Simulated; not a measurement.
Entries from a set of simulations; values are calculated unless marked as measured.

```json
{"subject": "Gap series from Al(110) / 3.5 Å vacuum / Al(110)", "lattice_ang": [[2.8623, 0.0, 0.0], [0.0, 4.048, 0.0], [0.0, 0.0, 63.2976]], "atoms": [["Al", 0.0, 0.0, 0.1106], ["Al", 0.5, 0.5, 0.1332], ["Al", 0.0, 0.0, 0.1558], ["Al", 0.5, 0.5, 0.1784], ["Al", 0.0, 0.0, 0.201], ["Al", 0.5, 0.5, 0.2236], ["Al", 0.0, 0.0, 0.2463], ["Al", 0.5, 0.5, 0.2689], ["Al", 0.0, 0.0, 0.2915], ["Al", 0.5, 0.5, 0.3141], ["Al", 0.0, 0.0, 0.3367], ["Al", 0.5, 0.5, 0.3593], ["Al", 0.0, 0.0, 0.3819], ["Al", 0.5, 0.5, 0.4045], ["Al", 0.0, 0.0, 0.4271], ["Al", 0.5, 0.5, 0.4497], ["Al", 0.0, 0.0, 0.4724], ["Al", 0.0, 0.0, 0.5276], ["Al", 0.5, 0.5, 0.5503], ["Al", 0.0, 0.0, 0.5729], ["Al", 0.5, 0.5, 0.5955], ["Al", 0.0, 0.0, 0.6181], ["Al", 0.5, 0.5, 0.6407], ["Al", 0.0, 0.0, 0.6633], ["Al", 0.5, 0.5, 0.6859], ["Al", 0.0, 0.0, 0.7085], ["Al", 0.5, 0.5, 0.7311], ["Al", 0.0, 0.0, 0.7537], ["Al", 0.5, 0.5, 0.7764], ["Al", 0.0, 0.0, 0.799], ["Al", 0.5, 0.5, 0.8216], ["Al", 0.0, 0.0, 0.8442], ["Al", 0.5, 0.5, 0.8668], ["Al", 0.0, 0.0, 0.8894]], "method": "plane-wave DFT, LDA, PAW files; density and current solved under bias between two reservoirs (Landauer), atoms on ideal sites", "program": "unnamed code", "settings_of_one_run": "cutoff 420 eV, 7×5×1 k-mesh, Fermi-Dirac occupations, smearing width 0.1 eV, left face Al(110), right face Al(110), gap 3.5 A, plane to plane", "cost": "4 runs, 28 min in all on 8 threads of Arm Neoverse V1, shared host (the runs of this entry)", "notes": "The program’s warnings: xc potential rough in thin density.", "results": {"i_v_at_0p25_v_gap_3p5_a": "0.7139 G0 per cell", "i_v_at_0p25_v_gap_4p5_a": "0.2520 G0 per cell", "i_v_at_0p25_v_gap_5p5_a": "0.05115 G0 per cell", "i_v_at_0p25_v_gap_6p5_a": "0.007835 G0 per cell", "decay_constant_beta_over_all_gaps": "1.51 Å⁻¹", "decay_constant_beta_between_the_two_widest_gaps": "1.88 Å⁻¹", "apparent_barrier_2beta_2_8m_from_the_widest_gaps": "3.35 eV"}}
```

[Logs are printed without paths, hosts, clocks, repeated set-up lines and the standing remarks that a program may print on its own settings, such as how far it seeks lower states.]

[Hosts, paths, dates, database ids (printed as entryN), source tags and the programs' standing remarks are cut or masked in the printed files.]
